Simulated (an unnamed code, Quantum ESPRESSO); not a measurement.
# Quantum ESPRESSO and the unnamed code on the carriers of KZnCl3 (invented, perovskite type)

Aim: do two plane-wave programs agree on the gap, masses and deformation potentials of KZnCl3 (invented, perovskite type)?

Program: Quantum ESPRESSO 7.5 and the unnamed code. Level of theory: DFT PBEsol, scalar-relativistic, plane waves, GBRV ultrasoft pseudopotentials, in the first sound run; inputs show where later runs differ. Results are calculated unless marked as measured.

### Step 1. The structure

Symmetry: Pm-3m, No. 221, cubic system. The conventional cell has a = 4.863 Å, b = 4.863 Å, c = 4.863 Å, α = 90.00°, β = 90.00°, γ = 90.00°. K has 12 Cl at 3.44 Å nearest. Nearest to Zn lie 6 Cl at 2.43 Å. Nearest to Cl lie 2 Zn at 2.43 Å and 4 K at 3.44 Å. Farther neighbours and most contacts between anions are not listed.

### Step 2. Ground state, Quantum ESPRESSO

The self-consistent density of the unstrained cell, on which its band runs build.

scf.in reads:

```
 &control
    calculation='scf',
    prefix='x',
    outdir='./tmp',
    pseudo_dir='./pseudo',
    tprnfor=.true.,
    tstress=.true.,
 /
 &system
    ibrav=0,
    nat=5,
    ntyp=3,
    ecutwfc=45.0,
    ecutrho=270.0,
    occupations='fixed',
    nbnd=27,
 /
 &electrons
    conv_thr=1.0d-12,
    mixing_beta=0.7,
    electron_maxstep=100,
 /
ATOMIC_SPECIES
 K      39.0983  K.upf
 Zn     65.3800  Zn.upf
 Cl     35.4500  Cl.upf
CELL_PARAMETERS angstrom
     4.863044324    0.000000000    0.000000000
     0.000000000    4.863044324    0.000000000
     0.000000000    0.000000000    4.863044324
ATOMIC_POSITIONS crystal
 K      0.000000000   0.000000000   0.000000000
 Zn     0.500000000   0.500000000   0.500000000
 Cl     0.500000000   0.500000000   0.000000000
 Cl     0.500000000   0.000000000   0.500000000
 Cl     0.000000000   0.500000000   0.500000000
K_POINTS automatic
 6 6 6 0 0 0
```

Started as:

```console
$ OMP_NUM_THREADS=1 mpirun -n 4 pw.x -nk 4 -in scf.in > scf.out
```

The log of the run:

```text
Program PWSCF v.7.5

     This program is part of the open-source Quantum ESPRESSO suite
     for quantum simulation of materials; please cite
         "P. Giannozzi et al., J. Phys.:Condens. Matter 21 395502 (2009);
         "P. Giannozzi et al., J. Phys.:Condens. Matter 29 465901 (2017);
         "P. Giannozzi et al., J. Chem. Phys. 152 154105 (2020);
     in publications or presentations arising from this work. More details at

     Message from routine setup:
     using ibrav=0 with symmetry is DISCOURAGED, use correct ibrav instead

     G-vector sticks info
     --------------------
     sticks:   dense  smooth     PW     G-vecs:    dense   smooth      PW
     Sum        1801    1201    357                57873    31559    5137

     Using Slab Decomposition

     bravais-lattice index     =            0
     lattice parameter (alat)  =       9.1898  a.u.
     unit-cell volume          =     776.1064 (a.u.)^3
     number of atoms/cell      =            5
     number of atomic types    =            3
     number of electrons       =        50.00
     number of Kohn-Sham states=           27
     kinetic-energy cutoff     =      45.0000  Ry
     charge density cutoff     =     270.0000  Ry
     scf convergence threshold =      1.0E-12
     mixing beta               =       0.7000
     number of iterations used =            8  plain     mixing
     Exchange-correlation= SLA  PW   PSX  PSC
                           (   1   4  10   8   0   0   0)

     celldm(1)=   9.189822  celldm(2)=   0.000000  celldm(3)=   0.000000
     celldm(4)=   0.000000  celldm(5)=   0.000000  celldm(6)=   0.000000

     crystal axes: (cart. coord. in units of alat)
               a(1) = (   1.000000   0.000000   0.000000 )
               a(2) = (   0.000000   1.000000   0.000000 )
               a(3) = (   0.000000   0.000000   1.000000 )

     reciprocal axes: (cart. coord. in units 2 pi/alat)
               b(1) = (  1.000000  0.000000  0.000000 )
               b(2) = (  0.000000  1.000000  0.000000 )
               b(3) = (  0.000000  0.000000  1.000000 )

     PseudoPot. # 1 for K  read from file:
     ./pseudo/K.upf
     Pseudo is Ultrasoft + core correction, Zval =  9.0
     Using radial grid of  841 points,  6 beta functions with:
                l(1) =   0
                l(2) =   0
                l(3) =   1
                l(4) =   1
                l(5) =   2
                l(6) =   2
     Q(r) pseudized with  6 coefficients,  rinner =    1.500   1.500   1.500
                                                       1.500   1.500

     PseudoPot. # 2 for Zn read from file:
     ./pseudo/Zn.upf
     Pseudo is Ultrasoft, Zval = 20.0
     Using radial grid of  943 points,  6 beta functions with:
                l(1) =   0
                l(2) =   0
                l(3) =   1
                l(4) =   1
                l(5) =   2
                l(6) =   2
     Q(r) pseudized with  8 coefficients,  rinner =    1.100   1.100   1.100
                                                       1.100   1.100

     PseudoPot. # 3 for Cl read from file:
     ./pseudo/Cl.upf
     Pseudo is Ultrasoft + core correction, Zval =  7.0
     Using radial grid of  909 points,  6 beta functions with:
                l(1) =   0
                l(2) =   0
                l(3) =   1
                l(4) =   1
                l(5) =   2
                l(6) =   2
     Q(r) pseudized with  8 coefficients,  rinner =    1.300   1.300   1.300
                                                       1.300   1.300

     atomic species   valence    mass     pseudopotential
     K                 9.00    39.09830     K ( 1.00)
     Zn               20.00    65.38000     Zn( 1.00)
     Cl                7.00    35.45000     Cl( 1.00)

     48 Sym. Ops., with inversion, found

   Cartesian axes

     site n.     atom                  positions (alat units)
         1        K      tau(   1) = (   0.0000000   0.0000000   0.0000000  )
         2        Zn     tau(   2) = (   0.5000000   0.5000000   0.5000000  )
         3        Cl     tau(   3) = (   0.5000000   0.5000000   0.0000000  )
         4        Cl     tau(   4) = (   0.5000000   0.0000000   0.5000000  )
         5        Cl     tau(   5) = (   0.0000000   0.5000000   0.5000000  )

     number of k points=    20
                       cart. coord. in units 2pi/alat
        k(    1) = (   0.0000000   0.0000000   0.0000000), wk =   0.0092593
        k(    2) = (   0.0000000   0.0000000   0.1666667), wk =   0.0555556
        k(    3) = (   0.0000000   0.0000000   0.3333333), wk =   0.0555556
        k(    4) = (   0.0000000   0.0000000  -0.5000000), wk =   0.0277778
        k(    5) = (   0.0000000   0.1666667   0.1666667), wk =   0.1111111
        k(    6) = (   0.0000000   0.1666667   0.3333333), wk =   0.2222222
        k(    7) = (   0.0000000   0.1666667  -0.5000000), wk =   0.1111111
        k(    8) = (   0.0000000   0.3333333   0.3333333), wk =   0.1111111
        k(    9) = (   0.0000000   0.3333333  -0.5000000), wk =   0.1111111
        k(   10) = (   0.0000000  -0.5000000  -0.5000000), wk =   0.0277778
        k(   11) = (   0.1666667   0.1666667   0.1666667), wk =   0.0740741
        k(   12) = (   0.1666667   0.1666667   0.3333333), wk =   0.2222222
        k(   13) = (   0.1666667   0.1666667  -0.5000000), wk =   0.1111111
        k(   14) = (   0.1666667   0.3333333   0.3333333), wk =   0.2222222
        k(   15) = (   0.1666667   0.3333333  -0.5000000), wk =   0.2222222
        k(   16) = (   0.1666667  -0.5000000  -0.5000000), wk =   0.0555556
        k(   17) = (   0.3333333   0.3333333   0.3333333), wk =   0.0740741
        k(   18) = (   0.3333333   0.3333333  -0.5000000), wk =   0.1111111
        k(   19) = (   0.3333333  -0.5000000  -0.5000000), wk =   0.0555556
        k(   20) = (  -0.5000000  -0.5000000  -0.5000000), wk =   0.0092593

     Dense  grid:    57873 G-vectors     FFT dimensions: (  50,  50,  50)

     Smooth grid:    31559 G-vectors     FFT dimensions: (  40,  40,  40)

     Initial potential from superposition of free atoms

     starting charge      49.4962, renormalised to      50.0000

     negative rho (up, down):  4.610E-02 0.000E+00
     Starting wfcs are   33 randomized atomic wfcs

     per-process dynamical memory:    52.8 Mb

     Self-consistent Calculation

     iteration #  1     ecut=    45.00 Ry     beta= 0.70
     Davidson diagonalization with overlap
     ethr =  1.00E-02,  avg # of iterations =  2.8

     negative rho (up, down):  4.694E-02 0.000E+00

     total energy              =    -617.86352808 Ry
     estimated scf accuracy    <       0.72007745 Ry

[...]
estimated scf accuracy    <       0.00008039 Ry

     iteration #  6     ecut=    45.00 Ry     beta= 0.70
     Davidson diagonalization with overlap
     ethr =  1.61E-07,  avg # of iterations =  5.8

     negative rho (up, down):  4.432E-02 0.000E+00

     total energy              =    -618.29268863 Ry
     estimated scf accuracy    <       0.00001917 Ry

     iteration #  7     ecut=    45.00 Ry     beta= 0.70
     Davidson diagonalization with overlap
     ethr =  3.83E-08,  avg # of iterations =  4.2

     negative rho (up, down):  4.430E-02 0.000E+00

     total energy              =    -618.29269605 Ry
     estimated scf accuracy    <       0.00000008 Ry

     iteration #  8     ecut=    45.00 Ry     beta= 0.70
     Davidson diagonalization with overlap
     ethr =  1.58E-10,  avg # of iterations = 13.9

     negative rho (up, down):  4.429E-02 0.000E+00

     total energy              =    -618.29269702 Ry
     estimated scf accuracy    <       0.00000003 Ry

     iteration #  9     ecut=    45.00 Ry     beta= 0.70
     Davidson diagonalization with overlap
     ethr =  5.80E-11,  avg # of iterations =  2.5

     negative rho (up, down):  4.429E-02 0.000E+00

     total energy              =    -618.29269702 Ry
     estimated scf accuracy    <          3.0E-09 Ry

     iteration # 10     ecut=    45.00 Ry     beta= 0.70
     Davidson diagonalization with overlap
     ethr =  5.98E-12,  avg # of iterations =  5.9

     negative rho (up, down):  4.429E-02 0.000E+00

     total energy              =    -618.29269702 Ry
     estimated scf accuracy    <          2.5E-10 Ry

     iteration # 11     ecut=    45.00 Ry     beta= 0.70
     Davidson diagonalization with overlap
     ethr =  5.06E-13,  avg # of iterations =  5.2

     negative rho (up, down):  4.429E-02 0.000E+00

     total energy              =    -618.29269702 Ry
     estimated scf accuracy    <          8.6E-11 Ry

     iteration # 12     ecut=    45.00 Ry     beta= 0.70
     Davidson diagonalization with overlap
     ethr =  1.73E-13,  avg # of iterations =  2.6

     negative rho (up, down):  4.429E-02 0.000E+00

     total energy              =    -618.29269702 Ry
     estimated scf accuracy    <          5.3E-12 Ry

     iteration # 13     ecut=    45.00 Ry     beta= 0.70
     Davidson diagonalization with overlap
     ethr =  1.00E-13,  avg # of iterations =  1.6

     negative rho (up, down):  4.429E-02 0.000E+00

     End of self-consistent calculation

          k = 0.0000 0.0000 0.0000 (  3911 PWs)   bands (ev):

  -120.2035 -74.5495 -74.5495 -74.5495 -24.0864 -10.5321  -9.4364  -9.4364
    -7.6373  -7.6373  -7.6373  -1.5366  -1.5366  -1.5366  -1.3502  -1.3502
     0.0761   0.0761   0.0761   2.7291   2.7291   2.7291   3.0545   3.0545
     3.0545   5.1371   9.0117

          k = 0.0000 0.0000 0.1667 (  3927 PWs)   bands (ev):

  -120.2035 -74.5496 -74.5495 -74.5495 -24.0861 -10.4778  -9.4972  -9.4335
    -7.6354  -7.6354  -7.6196  -1.6234  -1.5529  -1.5529  -1.5363  -1.3500
     0.1349   0.1349   0.3183   2.6531   2.6704   2.6783   2.6783   2.9980
     2.9980   5.8047   9.3914

          k = 0.0000 0.0000 0.3333 (  3972 PWs)   bands (ev):

  -120.2036 -74.5497 -74.5496 -74.5496 -24.0855 -10.3448  -9.6404  -9.4278
    -7.6317  -7.6317  -7.5880  -2.0206  -1.5836  -1.5836  -1.5358  -1.3497
     0.2587   0.2587   0.7172   2.0573   2.5094   2.5486   2.5486   2.9091
     2.9091   7.2095  10.3003

          k = 0.0000 0.0000-0.5000 (  3980 PWs)   bands (ev):

  -120.2036 -74.5497 -74.5496 -74.5496 -24.0852 -10.2536  -9.7354  -9.4249
    -7.6298  -7.6298  -7.5739  -2.1810  -1.5981  -1.5981  -1.5355  -1.3495
     0.3250   0.3250   0.9613   1.7185   2.4412   2.4706   2.4706   2.8747
     2.8747   8.2101  10.9785

          k = 0.0000 0.1667 0.1667 (  3930 PWs)   bands (ev):

  -120.2035 -74.5496 -74.5495 -74.5495 -24.0858 -10.4227  -9.5207  -9.4630
    -7.6336  -7.6269  -7.6145  -1.6807  -1.5775  -1.5535  -1.5521  -1.5233
    -0.0824   0.1982   0.8070   2.2398   2.5495   2.6394   2.7740   2.9262
     3.1399   6.2662   9.7252

          k = 0.0000 0.1667 0.3333 (  3976 PWs)   bands (ev):

  -120.2036 -74.5497 -74.5496 -74.5496 -24.0853 -10.2864  -9.6454  -9.4683
[...]
3.1073   7.4725  10.5549

          k = 0.0000 0.1667-0.5000 (  3966 PWs)   bands (ev):

[...]
2.9452   8.4365  11.2108

          k = 0.0000 0.3333 0.3333 (  3966 PWs)   bands (ev):

[...]
3.4057   8.3112  11.2013

          k = 0.0000 0.3333-0.5000 (  3958 PWs)   bands (ev):

[...]
3.3851   9.1813  11.2126

          k = 0.0000-0.5000-0.5000 (  3932 PWs)   bands (ev):

[...]
3.5631  10.2145  10.9914

          k = 0.1667 0.1667 0.1667 (  3965 PWs)   bands (ev):

[...]
3.1329   6.6219   9.9962

          k = 0.1667 0.1667 0.3333 (  3959 PWs)   bands (ev):

[...]
3.0959   7.6802  10.6882

          k = 0.1667 0.1667-0.5000 (  3938 PWs)   bands (ev):

[...]
3.0403   8.6118  11.2727

          k = 0.1667 0.3333 0.3333 (  3958 PWs)   bands (ev):

[...]
3.4058   8.4113  11.0320

          k = 0.1667 0.3333-0.5000 (  3948 PWs)   bands (ev):

[...]
3.3937   9.2422  10.9356

          k = 0.1667-0.5000-0.5000 (  3948 PWs)   bands (ev):

[...]
3.5690  10.2458  10.6892

          k = 0.3333 0.3333 0.3333 (  3953 PWs)   bands (ev):

[...]
3.4104   8.8365  10.8062

          k = 0.3333 0.3333-0.5000 (  3966 PWs)   bands (ev):

[...]
-7.6577  -7.6383  -7.6320  -2.1968  -2.0258  -1.9136  -1.6702  -1.6632
    -1.6420   1.4378   1.5722   1.6323   2.6373   3.2699   3.3018   3.3935
     3.4460   9.4813  10.3718

          k = 0.3333-0.5000-0.5000 (  3960 PWs)   bands (ev):

  -120.2036 -74.5496 -74.5496 -74.5496 -24.0834  -9.7384  -9.7163  -9.7163
    -7.6562  -7.6514  -7.6514  -2.2861  -2.1497  -1.9843  -1.6889  -1.6637
    -1.6637   1.4048   1.5513   1.5513   3.0036   3.3736   3.3736   3.5710
     3.5808  10.0750  10.1102

          k =-0.5000-0.5000-0.5000 (  3912 PWs)   bands (ev):

  -120.2035 -74.5495 -74.5495 -74.5495 -24.0832  -9.7036  -9.7036  -9.7036
    -7.6670  -7.6670  -7.6670  -2.4207  -2.1492  -2.1492  -1.6846  -1.6846
    -1.6846   1.4584   1.4584   1.4584   3.5748   3.5748   3.5868   3.5868
     3.5868   9.8370  10.1817

     highest occupied, lowest unoccupied level (ev):     3.5868    5.1371

!    total energy              =    -618.29269702 Ry
     estimated scf accuracy    <          9.9E-15 Ry

     The total energy is the sum of the following terms:
     one-electron contribution =    -554.73969252 Ry
     hartree contribution      =     292.02096764 Ry
     xc contribution           =     -78.90295521 Ry
     ewald contribution        =    -276.67101694 Ry

     convergence has been achieved in  13 iterations

     negative rho (up, down):  4.429E-02 0.000E+00

     Forces acting on atoms (cartesian axes, Ry/au):

     atom    1 type  1   force =     0.00000000    0.00000000    0.00000000
     atom    2 type  2   force =     0.00000000    0.00000000    0.00000000
     atom    3 type  3   force =     0.00000000    0.00000000    0.00000000
     atom    4 type  3   force =     0.00000000    0.00000000    0.00000000
     atom    5 type  3   force =     0.00000000    0.00000000    0.00000000

     Total force =     0.000000     Total SCF correction =     0.000000

     Computing stress (Cartesian axis) and pressure

     negative rho (up, down):  4.429E-02 0.000E+00
          total   stress  (Ry/bohr**3)                   (kbar)     P=       -0.70
  -0.00000474   0.00000000   0.00000000           -0.70        0.00        0.00
   0.00000000  -0.00000474   0.00000000            0.00       -0.70        0.00
   0.00000000   0.00000000  -0.00000474            0.00        0.00       -0.70

     Writing all to output data dir ./tmp/x.save/ :
     XML data file, charge density, pseudopotentials, collected wavefunctions

   JOB DONE.
```

Run time: 19 s. Hardware: 4 MPI ranks of Intel Xeon Platinum 8488C (Sapphire Rapids), shared host; peak memory 0.14 GiB.

Numbers from this step:

* free energy: -8412.3007 eV
* energy per atom: -1682.4601 eV
* volume per atom: 23.00 Å³
* pressure: -0.07000 GPa
* gap on the ground-state mesh: 1.550 eV

At this level the gap is 1.55 eV on the k-mesh of the self-consistent run, which can miss the band edges.

[end of part 1 of 5]

[Launcher and loader lines and one remark on files are left out of these logs.]

[Logs are printed without paths, hosts, clocks, repeated set-up lines and the standing remarks that a program may print on its own settings, such as how far it seeks lower states.]

[Hosts, paths, dates, database ids (printed as entryN), source tags and the programs' standing remarks are cut or masked in the printed files.]
